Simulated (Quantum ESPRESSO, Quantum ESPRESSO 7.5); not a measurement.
**MgO, rock salt type, strained in the (001) plane, stepped through biaxial strain in the plane**

What law, if any, do the results for MgO, rock salt type, strained in the (001) plane follow against biaxial strain in the plane?

Calculated with Quantum ESPRESSO 7.5; plane-wave DFT, PBE, GBRV ultrasoft pseudopotentials.

This is a report of a sequence of runs, with most program output left out.

**1. The structure**

It takes space group Fm-3m (No. 225, cubic). Conventional cell: a = 4.260 Å, b = 4.260 Å, c = 4.260 Å, α = 90.00°, β = 90.00°, γ = 90.00°. Mg has 6 O at 2.13 Å nearest. O has 6 Mg at 2.13 Å nearest. Farther neighbours and most contacts between anions are not listed.

Coordinates:

```cif
data_structure
_symmetry_space_group_name_H-M 'P 1'
_symmetry_Int_Tables_number 1
_cell_length_a 3.0123
_cell_length_b 3.0123
_cell_length_c 4.2600
_cell_angle_alpha 90.000
_cell_angle_beta 90.000
_cell_angle_gamma 90.000
_cell_volume 38.65
loop_
_atom_site_label
_atom_site_type_symbol
_atom_site_fract_x
_atom_site_fract_y
_atom_site_fract_z
_atom_site_occupancy
Mg1 Mg 0.00000 0.00000 0.00000 1
O2 O 0.50000 0.50000 0.00000 1
Mg3 Mg 0.50000 0.50000 0.50000 1
O4 O 0.00000 0.00000 0.50000 1
```

Set-up: The cubic cell is relaxed first; each member is held at its strain in the plane while the axis along [001] relaxes. pwcond (ikind = 0) gives the complex bands along [001] at three points across. Fixed occupations.

Members -2, -1, 0, 1 and 2 took the same steps and show in the table alone.

**2. Variable-cell relaxation of the reference**

The bulk crystal is relaxed in cell and atoms; the members are built on its lattice constants.

File ref.vc.in:

```
&control
  prefix = 'ref.vc'
  outdir = './out'
  pseudo_dir = './pseudo'
  nstep = 40
  forc_conv_thr = 0.001
  calculation = 'vc-relax'
/
&system
  ibrav = 0
  nat = 4
  ntyp = 2
  ecutwfc = 50
  ecutrho = 250
  occupations = 'fixed'
/
&electrons
  conv_thr = 1e-10
  mixing_beta = 0.6
  electron_maxstep = 120
/
&ions
/
&cell
  press_conv_thr = 0.2
/
ATOMIC_SPECIES
  Mg  24.3050  mg_pbe_v1.4.uspp.F.UPF
  O   15.9990  o_pbe_v1.2.uspp.F.UPF
CELL_PARAMETERS angstrom
  3.01227488785469 0.00000000000000 0.00000000000000
  0.00000000000000 3.01227488785469 0.00000000000000
  0.00000000000000 0.00000000000000 4.26000000000000
ATOMIC_POSITIONS crystal
  Mg  0.000000000000 0.000000000000 0.000000000000
  O   0.500000000000 0.500000000000 0.000000000000
  Mg  0.500000000000 0.500000000000 0.500000000000
  O   0.000000000000 0.000000000000 0.500000000000
K_POINTS automatic
  8 8 6 0 0 0
```

Run with:

```
> OMP_NUM_THREADS=1 mpirun -n 4 pw.x -nk 4 -in ref.vc.in > ref.vc.out
```

The job ended after 13 s (4 MPI ranks of AMD EPYC 9R14 (Zen 4), shared host; peak memory 0.34 GiB; 50 s of CPU time).

The steps of the relaxation:

| step | energy less that of the first step (eV) | largest force (eV/Å) | volume (Å³) |
| --- | --- | --- | --- |
| 1 | 0.0000 | 0.0000 | 38.65 |
| 2 | -0.0004 | 0.0000 | 38.51 |
| 3 | -0.0004 | 0.0000 | 38.47 |
| 4 | -0.0001 | 0.0000 | 38.47 |

| conventional cell, symmetrised | before | after | change |
| --- | --- | --- | --- |
| a (Å) | 4.260 | 4.253 | -0.2 % |
| b (Å) | 4.260 | 4.253 | -0.2 % |
| c (Å) | 4.260 | 4.253 | -0.2 % |
| volume (Å³/atom) | 9.66 | 9.62 | -0.5 % |

The relaxed structure:

```xyz
4
Lattice="3.0074 0.0000 0.0000 0.0000 3.0074 0.0000 0.0000 0.0000 4.2531" Properties=species:S:1:pos:R:3 pbc="T T T"
Mg    0.0000    0.0000    0.0000
O     1.5037    1.5037    0.0000
Mg    1.5037    1.5037    2.1266
O     0.0000    0.0000    2.1266
```

 The last row is no step: it is a fresh SCF in the final cell with a new plane-wave basis, +0 meV from the row before.

Read from the output:

| Quantity | Value |
| --- | --- |
| free energy | -4295.9690 eV |
| valence top, on the run's zero | 7.477 eV |

**3. Relaxing cell and ions, -4 %**

What the set-up leaves free in this member is relaxed.

m0.relax.in is the input of step 2 with these lines changed:

```diff
@@ -1,3 +1,3 @@
 &control
-  prefix = 'ref.vc'
+  prefix = 'm0.relax'
   outdir = './out'
@@ -24,3 +24,4 @@
 &cell
-  press_conv_thr = 0.2
+  cell_dofree = 'z'
+  press_conv_thr = 0.3
 /
@@ -30,5 +31,5 @@
 CELL_PARAMETERS angstrom
-  3.01227488785469 0.00000000000000 0.00000000000000
-  0.00000000000000 3.01227488785469 0.00000000000000
-  0.00000000000000 0.00000000000000 4.26000000000000
+  2.88712241568000 0.00000000000000 0.00000000000000
+  0.00000000000000 2.88712241568000 0.00000000000000
+  0.00000000000000 0.00000000000000 4.25313238300000
 ATOMIC_POSITIONS crystal
```

Run with:

```
> OMP_NUM_THREADS=1 mpirun -n 4 pw.x -nk 4 -in m0.relax.in > m0.relax.out
```

Wall time 16 s (4 MPI ranks); peak memory 0.34 GiB; 63 s of CPU time.

Step by step:

| step | energy less that of the first step (eV) | largest force (eV/Å) | volume (Å³) |
| --- | --- | --- | --- |
| 1 | 0.0000 | 0.0000 | 35.45 |
| 2 | -0.0173 | 0.0000 | 35.92 |
| 3 | -0.0243 | 0.0000 | 36.42 |
| 4 | -0.0245 | 0.0000 | 36.51 |
| 5 | -0.0245 | 0.0000 | 36.52 |
| 6 | -0.0267 | 0.0000 | 36.52 |

| conventional cell, symmetrised | before | after | change |
| --- | --- | --- | --- |
| a (Å) | 2.887 | 2.887 | +0.0 % |
| b (Å) | 2.887 | 2.887 | +0.0 % |
| c (Å) | 4.253 | 4.381 | +3.0 % |
| volume (Å³/atom) | 8.86 | 9.13 | +3.0 % |

Final coordinates:

```xyz
4
Lattice="2.8871 0.0000 0.0000 0.0000 2.8871 0.0000 0.0000 0.0000 4.3812" Properties=species:S:1:pos:R:3 pbc="T T T"
Mg    0.0000    0.0000    0.0000
O     1.4436    1.4436    0.0000
Mg    1.4436    1.4436    2.1906
O     0.0000    0.0000    2.1906
```

 The last row is no step: it is a fresh SCF in the final cell with a new plane-wave basis, -2 meV from the row before.

Numbers from this step:

| Item | Value |
| --- | --- |
| free energy | -4295.8297 eV |
| valence top, on the run's zero | 8.167 eV |

**4. Self-consistent run, -4 %**

The self-consistent run of this member.

File m0.scf.in:

```
&control
  prefix = 'm0.scf'
  outdir = './out'
  pseudo_dir = './pseudo'
  calculation = 'scf'
  tprnfor = .true.
/
&system
  ibrav = 0
  nat = 4
  ntyp = 2
  ecutwfc = 40
  ecutrho = 200
  occupations = 'fixed'
  nbnd = 20
/
&electrons
  conv_thr = 1e-09
  mixing_beta = 0.6
  electron_maxstep = 120
/
ATOMIC_SPECIES
  Mg  24.3050  mg_pbe_v1.4.uspp.F.UPF
  O   15.9990  o_pbe_v1.2.uspp.F.UPF
CELL_PARAMETERS angstrom
  2.88712241600000 0.00000000000000 0.00000000000000
  0.00000000000000 2.88712241600000 0.00000000000000
  0.00000000000000 0.00000000000000 4.38119882500000
ATOMIC_POSITIONS crystal
  Mg  0.000000000000 0.000000000000 0.000000000000
  O   0.500000000000 0.500000000000 0.000000000000
  Mg  0.500000000000 0.500000000000 0.500000000000
  O   0.000000000000 0.000000000000 0.500000000000
K_POINTS automatic
  8 8 6 0 0 0
```

Run with:

```
> OMP_NUM_THREADS=1 mpirun -n 4 pw.x -nk 4 -in m0.scf.in > m0.scf.out
```

Wall time 4.3 s (4 MPI ranks); peak memory 0.29 GiB; 16 s of CPU time.

Read from the output:

```
free energy                          : -4295.8153 eV
valence top, on the run's zero       : 8.168 eV
conduction bottom, on the run's zero : 13.05 eV
gap by band count                    : 4.884 eV
```

**5. Complex bands with pwcond.x, -4 %**

pwcond with ikind = 0 solves for the decaying states at each energy.

File m0.cbs.in:

```
&inputcond
  outdir = './out'
  prefixl = 'm0.scf'
  band_file = 'm0.cbs'
  ikind = 0
  ewind = 4.0
  epsproj = 1e-05
  nz1 = 7
  energy0 = 7.05
  denergy = -0.15
/
3
  0.00000000 0.00000000 1.00000000
  0.50000000 0.00000000 1.00000000
  0.50000000 0.50000000 1.00000000
55
```

Run with:

```
> OMP_NUM_THREADS=1 mpirun -n 4 pwcond.x -in m0.cbs.in > m0.cbs.out
```

Elapsed: 18 s, on 4 MPI ranks; peak memory 0.24 GiB.

K across = (0, 0) in the cell's reciprocal vectors; values within 0.0025 1/Å of each other count once, columns are sorted by size at each energy, a dash where no further value was kept. Table of Im kz of the slowest decaying states by energy, zero at the highest filled level of the SCF mesh:

| energy (eV) | decay 1 (Å⁻¹) | decay 2 (Å⁻¹) | decay 3 (Å⁻¹) |
| --- | --- | --- | --- |
| -1.05 | 1.14 | 1.69 | 2.15 |
| -0.60 | 1.13 | 1.66 | 2.12 |
| -0.30 | 1.12 | 1.63 | 2.11 |
| 0.00 | 0.015 | 0.253 | 1.11 |
| 0.15 | 0.117 | 0.382 | 1.11 |
| 0.45 | 0.194 | 0.535 | 1.10 |
| 0.90 | 0.257 | 0.673 | 1.09 |
| 1.20 | 0.284 | 0.737 | 1.08 |
| 1.65 | 0.309 | 0.809 | 1.06 |
| 2.10 | 0.322 | 0.862 | 1.05 |
| 2.40 | 0.324 | 0.89 | 1.04 |
| 2.85 | 0.318 | 0.923 | 1.02 |
| 3.15 | 0.308 | 0.941 | 1.01 |
| 3.60 | 0.283 | 0.963 | 0.987 |
| 3.90 | 0.257 | 0.973 | 1.24 |
| 4.35 | 0.2 | 0.951 | 0.987 |
| 4.80 | 0.083 | 0.927 | 0.996 |
| 5.10 | 0.911 | 1 | 1.10 |
| 5.55 | 0.884 | 1.00 | 1.05 |
| 5.85 | 0.866 | 1.00 | 1.01 |
| 6.30 | 0.836 | 0.949 | 1.00 |
| 6.60 | 0.815 | 0.905 | 1 |
| 7.05 | 0.782 | 0.835 | 0.995 |

K across = (1/2, 0) in the cell's reciprocal vectors; values within 0.0025 1/Å of each other count once, columns are sorted by size at each energy, a dash where no further value was kept. Im kz of the slowest decaying states against energy, zero at the highest filled level of the SCF mesh:

| energy (eV) | decay 1 (Å⁻¹) | decay 2 (Å⁻¹) | decay 3 (Å⁻¹) |
| --- | --- | --- | --- |
| -1.05 | 1.52 | 1.72 | 2.53 |
| -0.90 | 1.41 | 1.70 | 2.52 |
| -0.60 | 0.219 | 1.17 | 1.17 |
| -0.45 | 0.273 | 1.43 | - |
| -0.15 | 0.352 | 1.65 | 1.65 |
| 0.00 | 0.382 | 1.64 | 1.72 |
| 0.30 | 0.432 | 1.61 | 1.84 |
| 0.45 | 0.453 | 1.60 | - |
| 0.75 | 0.489 | 1.58 | 2.04 |
| 0.90 | 0.504 | 1.57 | 2.15 |
| 1.20 | 0.53 | 1.55 | 2.23 |
| 1.35 | 0.542 | 1.54 | 2.23 |
| 1.65 | 0.561 | 1.52 | 2.23 |
| 1.80 | 0.569 | 1.50 | 2.23 |
| 1.95 | 0.576 | 1.50 | 2.23 |
| 2.25 | 0.588 | 1.47 | 2.23 |
| 2.40 | 0.593 | 1.46 | 2.23 |
| 2.70 | 0.6 | 1.44 | 2.10 |
| 2.85 | 0.603 | 1.43 | 2.06 |
| 3.15 | 0.606 | 1.41 | 1.99 |
| 3.30 | 0.606 | 1.40 | 1.96 |
| 3.60 | 0.605 | 1.38 | 1.92 |
| 3.75 | 0.603 | 1.37 | 1.90 |
| 4.05 | 0.598 | 1.35 | 1.86 |
| 4.20 | 0.595 | 1.34 | 1.85 |
| 4.35 | 0.591 | 1.33 | 1.83 |
| 4.65 | 0.58 | 1.31 | 1.8 |
| 4.80 | 0.574 | 1.30 | 1.79 |
| 5.10 | 0.559 | 1.28 | 1.76 |
| 5.25 | 0.551 | 1.27 | 1.75 |
| 5.55 | 0.531 | 1.25 | 1.72 |
| 5.70 | 0.52 | 1.24 | 1.71 |
| 6.00 | 0.495 | 1.22 | 1.68 |
| 6.15 | 0.481 | 1.21 | 1.67 |
| 6.45 | 0.449 | 1.19 | 1.64 |
| 6.60 | 0.431 | 1.18 | 1.63 |
| 6.90 | 0.389 | 1.16 | 1.60 |
| 7.05 | 0.364 | 1.15 | 1.59 |

K across = (1/2, 1/2) in the cell's reciprocal vectors; values within 0.0025 1/Å of each other count once, columns are sorted by size at each energy, a dash where no further value was kept. Im kz of the slowest decaying states against energy, zero at the highest filled level of the SCF mesh:

| energy (eV) | decay 1 (Å⁻¹) | decay 2 (Å⁻¹) | decay 3 (Å⁻¹) |
| --- | --- | --- | --- |
| -1.05 | 0.36 | 0.38 | 2.67 |
| -0.90 | 0.411 | 0.427 | 2.67 |
| -0.60 | 0.462 | 0.514 | 2.66 |
| -0.45 | 0.483 | 0.545 | 2.65 |
| -0.15 | 0.518 | 0.593 | 2.64 |
| 0.00 | 0.532 | 0.612 | 2.63 |
| 0.30 | 0.558 | 0.643 | 2.62 |
| 0.45 | 0.568 | 0.655 | 2.61 |
| 0.75 | 0.587 | 0.676 | 2.59 |
| 0.90 | 0.595 | 0.685 | 2.59 |
| 1.20 | 0.608 | 0.699 | 2.57 |
| 1.35 | 0.613 | 0.705 | 2.56 |
| 1.65 | 0.622 | 0.715 | 2.55 |
| 1.80 | 0.625 | 0.719 | 2.54 |
| 1.95 | 0.628 | 0.722 | 2.53 |
| 2.25 | 0.632 | 0.727 | 2.52 |
| 2.40 | 0.633 | 0.728 | 2.51 |
| 2.70 | 0.634 | 0.73 | 2.49 |
| 2.85 | 0.634 | 0.731 | 2.48 |
| 3.15 | 0.633 | 0.73 | 2.47 |
| 3.30 | 0.631 | 0.729 | 2.46 |
| 3.60 | 0.627 | 0.726 | 2.44 |
| 3.75 | 0.624 | 0.724 | 2.44 |
| 4.05 | 0.618 | 0.719 | 2.42 |
| 4.20 | 0.614 | 0.716 | 2.41 |
| 4.35 | 0.609 | 0.712 | 2.40 |
| 4.65 | 0.599 | 0.704 | 2.39 |
| 4.80 | 0.594 | 0.7 | 2.38 |
| 5.10 | 0.581 | 0.69 | 2.37 |
| 5.25 | 0.574 | 0.684 | 2.36 |
| 5.55 | 0.559 | 0.672 | 2.34 |
| 5.70 | 0.551 | 0.666 | 2.33 |
| 6.00 | 0.532 | 0.651 | 2.32 |
| 6.15 | 0.523 | 0.644 | 2.31 |
| 6.45 | 0.501 | 0.627 | 2.29 |
| 6.60 | 0.489 | 0.618 | 2.28 |
| 6.90 | 0.463 | 0.599 | 2.27 |
| 7.05 | 0.449 | 0.588 | 2.26 |

**6. Relaxing cell and ions, -3 %**

File m1.relax.in:

```
&control
  prefix = 'm1.relax'
  outdir = './out'
  pseudo_dir = './pseudo'
  nstep = 40
  forc_conv_thr = 0.001
  calculation = 'vc-relax'
/
&system
  ibrav = 0
  nat = 4
  ntyp = 2
  ecutwfc = 50
  ecutrho = 250
  occupations = 'fixed'
/
&electrons
  conv_thr = 1e-10
  mixing_beta = 0.6
  electron_maxstep = 120
/
&ions
/
&cell
  cell_dofree = 'z'
  press_conv_thr = 0.3
/
ATOMIC_SPECIES
  Mg  24.3050  mg_pbe_v1.4.uspp.F.UPF
  O   15.9990  o_pbe_v1.2.uspp.F.UPF
CELL_PARAMETERS angstrom
  2.91719660751000 0.00000000000000 0.00000000000000
  0.00000000000000 2.91719660751000 0.00000000000000
  0.00000000000000 0.00000000000000 4.25313238300000
ATOMIC_POSITIONS crystal
  Mg  0.000000000000 0.000000000000 0.000000000000
  O   0.500000000000 0.500000000000 0.000000000000
  Mg  0.500000000000 0.500000000000 0.500000000000
  O   0.000000000000 0.000000000000 0.500000000000
K_POINTS automatic
  8 8 6 0 0 0
```

Run with:

```
> OMP_NUM_THREADS=1 mpirun -n 4 pw.x -nk 4 -in m1.relax.in > m1.relax.out
```

Run time: 15 s. Hardware: 4 MPI ranks; peak memory 0.34 GiB.

Step by step:

| step | energy less that of the first step (eV) | largest force (eV/Å) | volume (Å³) |
| --- | --- | --- | --- |
| 1 | 0.0000 | 0.0000 | 36.19 |
| 2 | -0.0096 | 0.0000 | 36.55 |
| 3 | -0.0135 | 0.0000 | 36.93 |
| 4 | -0.0136 | 0.0000 | 36.98 |
| 5 | -0.0152 | 0.0000 | 36.98 |

| conventional cell, symmetrised | before | after | change |
| --- | --- | --- | --- |
| a (Å) | 2.917 | 2.917 | +0.0 % |
| b (Å) | 2.917 | 2.917 | +0.0 % |
| c (Å) | 4.253 | 4.346 | +2.2 % |
| volume (Å³/atom) | 9.05 | 9.25 | +2.2 % |

 The last row is no step: it is a fresh SCF in the final cell with a new plane-wave basis, -2 meV from the row before.

Numbers from this step:

- free energy: -4295.8931 eV
- valence top, on the run's zero: 8.004 eV

**7. Ground state, -3 %**

File m1.scf.in:

```
&control
  prefix = 'm1.scf'
  outdir = './out'
  pseudo_dir = './pseudo'
  calculation = 'scf'
  tprnfor = .true.
/
&system
  ibrav = 0
  nat = 4
  ntyp = 2
  ecutwfc = 40
  ecutrho = 200
  occupations = 'fixed'
  nbnd = 20
/
&electrons
  conv_thr = 1e-09
  mixing_beta = 0.6
  electron_maxstep = 120
/
ATOMIC_SPECIES
  Mg  24.3050  mg_pbe_v1.4.uspp.F.UPF
  O   15.9990  o_pbe_v1.2.uspp.F.UPF
CELL_PARAMETERS angstrom
  2.91719660800000 0.00000000000000 0.00000000000000
  0.00000000000000 2.91719660800000 0.00000000000000
  0.00000000000000 0.00000000000000 4.34569361600000
ATOMIC_POSITIONS crystal
  Mg  0.000000000000 0.000000000000 0.000000000000
  O   0.500000000000 0.500000000000 0.000000000000
  Mg  0.500000000000 0.500000000000 0.500000000000
  O   0.000000000000 0.000000000000 0.500000000000
K_POINTS automatic
  8 8 6 0 0 0
```

Run with:

```
> OMP_NUM_THREADS=1 mpirun -n 4 pw.x -nk 4 -in m1.scf.in > m1.scf.out
```

The job ended after 4.3 s (4 MPI ranks; peak memory 0.29 GiB; 16 s of CPU time).

Read from the output:

| Item | Value |
| --- | --- |
| free energy | -4295.8789 eV |
| valence top, on the run's zero | 8.005 eV |
| conduction bottom, on the run's zero | 12.79 eV |
| gap by band count | 4.790 eV |

**8. Complex bands with pwcond.x, -3 %**

m1.cbs.in is the input of step 5 with these lines changed:

```diff
@@ -2,4 +2,4 @@
   outdir = './out'
-  prefixl = 'm0.scf'
-  band_file = 'm0.cbs'
+  prefixl = 'm1.scf'
+  band_file = 'm1.cbs'
   ikind = 0
```

Run with:

```
> OMP_NUM_THREADS=1 mpirun -n 4 pwcond.x -in m1.cbs.in > m1.cbs.out
```

Elapsed: 18 s, on 4 MPI ranks; peak memory 0.24 GiB.

K across = (0, 0) in the cell's reciprocal vectors; values within 0.0025 1/Å of each other count once, columns are sorted by size at each energy, a dash where no further value was kept. The Im kz of the slowest decaying states by energy, zero at the highest filled level of the SCF mesh:

| energy (eV) | decay 1 (Å⁻¹) | decay 2 (Å⁻¹) | decay 3 (Å⁻¹) |
| --- | --- | --- | --- |
| -1.05 | 1.10 | 1.68 | 2.11 |
| -0.90 | 1.10 | 1.67 | 2.10 |
| -0.60 | 1.10 | 1.64 | 2.09 |
| -0.45 | 1.09 | 1.63 | 2.08 |
| -0.15 | 1.09 | 1.60 | 2.06 |
| 0.00 | 0.014 | 0.227 | 1.08 |
| 0.30 | 0.163 | 0.453 | 1.08 |
| 0.45 | 0.196 | 0.521 | 1.07 |
| 0.75 | 0.242 | 0.622 | 1.06 |
| 0.90 | 0.259 | 0.661 | 1.06 |
| 1.20 | 0.286 | 0.726 | 1.05 |
| 1.35 | 0.296 | 0.753 | 1.05 |
| 1.65 | 0.311 | 0.799 | 1.04 |
| 1.80 | 0.316 | 0.818 | 1.03 |
| 1.95 | 0.32 | 0.836 | 1.03 |
| 2.25 | 0.324 | 0.867 | 1.02 |
| 2.40 | 0.324 | 0.881 | 1.01 |
| 2.70 | 0.32 | 0.904 | 1 |
| 2.85 | 0.316 | 0.914 | 0.994 |
| 3.15 | 0.305 | 0.933 | 0.982 |
| 3.30 | 0.297 | 0.941 | 0.975 |
| 3.60 | 0.277 | 0.955 | 0.962 |
| 3.75 | 0.264 | 0.955 | 0.96 |
| 4.05 | 0.231 | 0.941 | 0.971 |
| 4.20 | 0.21 | 0.934 | 0.975 |
| 4.35 | 0.184 | 0.927 | 0.979 |
| 4.65 | 0.107 | 0.911 | 0.986 |
| 4.80 | 0.903 | 0.989 | 1.12 |
| 5.10 | 0.887 | 0.993 | 1.09 |
| 5.25 | 0.878 | 0.994 | 1.07 |
| 5.55 | 0.861 | 0.996 | 1.03 |
| 5.70 | 0.851 | 0.997 | 1.01 |
| 6.00 | 0.833 | 0.969 | 0.997 |
| 6.15 | 0.823 | 0.948 | 0.997 |
| 6.45 | 0.802 | 0.905 | 0.995 |
| 6.60 | 0.792 | 0.882 | 0.994 |
| 6.90 | 0.769 | 0.835 | 0.991 |
| 7.05 | 0.758 | 0.811 | 0.99 |

**9. Variable-cell relaxation, 3 %**

File m7.relax.in:

```
&control
  prefix = 'm7.relax'
  outdir = './out'
  pseudo_dir = './pseudo'
  nstep = 40
  forc_conv_thr = 0.001
  calculation = 'vc-relax'
/
&system
  ibrav = 0
  nat = 4
  ntyp = 2
  ecutwfc = 50
  ecutrho = 250
  occupations = 'fixed'
/
&electrons
  conv_thr = 1e-10
  mixing_beta = 0.6
  electron_maxstep = 120
/
&ions
/
&cell
  cell_dofree = 'z'
  press_conv_thr = 0.3
/
ATOMIC_SPECIES
  Mg  24.3050  mg_pbe_v1.4.uspp.F.UPF
  O   15.9990  o_pbe_v1.2.uspp.F.UPF
CELL_PARAMETERS angstrom
  3.09764175849000 0.00000000000000 0.00000000000000
  0.00000000000000 3.09764175849000 0.00000000000000
  0.00000000000000 0.00000000000000 4.25313238300000
ATOMIC_POSITIONS crystal
  Mg  0.000000000000 0.000000000000 0.000000000000
  O   0.500000000000 0.500000000000 0.000000000000
  Mg  0.500000000000 0.500000000000 0.500000000000
  O   0.000000000000 0.000000000000 0.500000000000
K_POINTS automatic
  8 8 6 0 0 0
```

Run with:

```
> OMP_NUM_THREADS=1 mpirun -n 4 pw.x -nk 4 -in m7.relax.in > m7.relax.out
```

Run time: 21 s. Hardware: 4 MPI ranks; peak memory 0.35 GiB.

Step by step:

| step | energy less that of the first step (eV) | largest force (eV/Å) | volume (Å³) |
| --- | --- | --- | --- |
| 1 | 0.0000 | 0.0000 | 40.81 |
| 2 | -0.0087 | 0.0000 | 40.46 |
| 3 | -0.0123 | 0.0000 | 40.07 |
| 4 | -0.0123 | 0.0000 | 40.06 |
| 5 | -0.0110 | 0.0000 | 40.06 |

| conventional cell, symmetrised | before | after | change |
| --- | --- | --- | --- |
| a (Å) | 3.098 | 3.098 | -0.0 % |
| b (Å) | 3.098 | 3.098 | -0.0 % |
| c (Å) | 4.253 | 4.175 | -1.8 % |
| volume (Å³/atom) | 10.20 | 10.02 | -1.8 % |

 The last row is no step: it is a fresh SCF in the final cell with a new plane-wave basis, +1 meV from the row before.

Numbers from this step:

* free energy: -4295.9142 eV
* valence top, on the run's zero: 7.045 eV

**10. Self-consistent run, 3 %**

File m7.scf.in:

```
&control
  prefix = 'm7.scf'
  outdir = './out'
  pseudo_dir = './pseudo'
  calculation = 'scf'
  tprnfor = .true.
/
&system
  ibrav = 0
  nat = 4
  ntyp = 2
  ecutwfc = 40
  ecutrho = 200
  occupations = 'fixed'
  nbnd = 20
/
&electrons
  conv_thr = 1e-09
  mixing_beta = 0.6
  electron_maxstep = 120
/
ATOMIC_SPECIES
  Mg  24.3050  mg_pbe_v1.4.uspp.F.UPF
  O   15.9990  o_pbe_v1.2.uspp.F.UPF
CELL_PARAMETERS angstrom
  3.09764175800000 0.00000000000000 0.00000000000000
  0.00000000000000 3.09764175800000 0.00000000000000
  0.00000000000000 0.00000000000000 4.17513171400000
ATOMIC_POSITIONS crystal
  Mg  0.000000000000 0.000000000000 0.000000000000
  O   0.500000000000 0.500000000000 0.000000000000
  Mg  0.500000000000 0.500000000000 0.500000000000
  O   0.000000000000 0.000000000000 0.500000000000
K_POINTS automatic
  8 8 6 0 0 0
```

Run with:

```
> OMP_NUM_THREADS=1 mpirun -n 4 pw.x -nk 4 -in m7.scf.in > m7.scf.out
```

The job ended after 4.2 s (4 MPI ranks; peak memory 0.3 GiB).

This step gave:

```
free energy                          : -4295.9002 eV
conduction bottom, on the run's zero : 11.12 eV
gap by band count                    : 4.070 eV
```

**11. Complex bands with pwcond.x, 3 %**

m7.cbs.in is the input of step 8 with these lines changed:

```diff
@@ -2,4 +2,4 @@
   outdir = './out'
-  prefixl = 'm1.scf'
-  band_file = 'm1.cbs'
+  prefixl = 'm7.scf'
+  band_file = 'm7.cbs'
   ikind = 0
```

Run with:

```
> OMP_NUM_THREADS=1 mpirun -n 4 pwcond.x -in m7.cbs.in > m7.cbs.out
```

Run time: 21 s. Hardware: 4 MPI ranks; peak memory 0.24 GiB.

K across = (0, 0) in the cell's reciprocal vectors; values within 0.0025 1/Å of each other count once, columns are sorted by size at each energy, a dash where no further value was kept. Table of Im kz of the slowest decaying states by energy, zero at the highest filled level of the SCF mesh:

| energy (eV) | decay 1 (Å⁻¹) | decay 2 (Å⁻¹) | decay 3 (Å⁻¹) |
| --- | --- | --- | --- |
| -1.05 | 0.927 | 1.61 | 1.93 |
| -0.60 | 0.928 | 1.57 | 1.91 |
| -0.30 | 0.928 | 1.55 | 1.89 |
| 0.00 | 0.112 | 0.926 | 1.52 |
| 0.15 | 0.163 | 0.274 | 0.924 |
| 0.45 | 0.224 | 0.456 | 0.921 |
| 0.90 | 0.276 | 0.609 | 0.915 |
| 1.20 | 0.297 | 0.678 | 0.91 |
| 1.65 | 0.313 | 0.756 | 0.901 |
| 2.10 | 0.313 | 0.814 | 0.89 |
| 2.40 | 0.306 | 0.845 | 0.881 |
| 2.85 | 0.283 | 0.868 | 0.883 |
| 3.15 | 0.257 | 0.858 | 0.903 |
| 3.60 | 0.195 | 0.841 | 0.928 |
| 3.90 | 0.121 | 0.829 | 0.941 |
| 4.35 | 0.81 | 0.957 | 1.08 |
| 4.80 | 0.789 | 0.969 | 1.02 |
| 5.10 | 0.773 | 0.975 | 0.981 |
| 5.55 | 0.748 | 0.918 | 0.982 |
| 5.85 | 0.73 | 0.873 | 0.985 |
| 6.30 | 0.701 | 0.802 | 0.986 |
| 6.60 | 0.679 | 0.75 | 0.986 |
| 7.05 | 0.643 | 0.666 | 0.984 |

[end of part 1 of 2]

[Logs are printed without paths, hosts, clocks, repeated set-up lines and the standing remarks that a program may print on its own settings, such as how far it seeks lower states.]

[Hosts, paths, dates, database ids (printed as entryN), source tags and the programs' standing remarks are cut or masked in the printed files.]

[Maps of the electrostatic potential energy from the unnamed code leave out the sawtooth potential of an applied field or a dipole correction, so their vacuum need not be flat; planar profiles and work functions include it.]
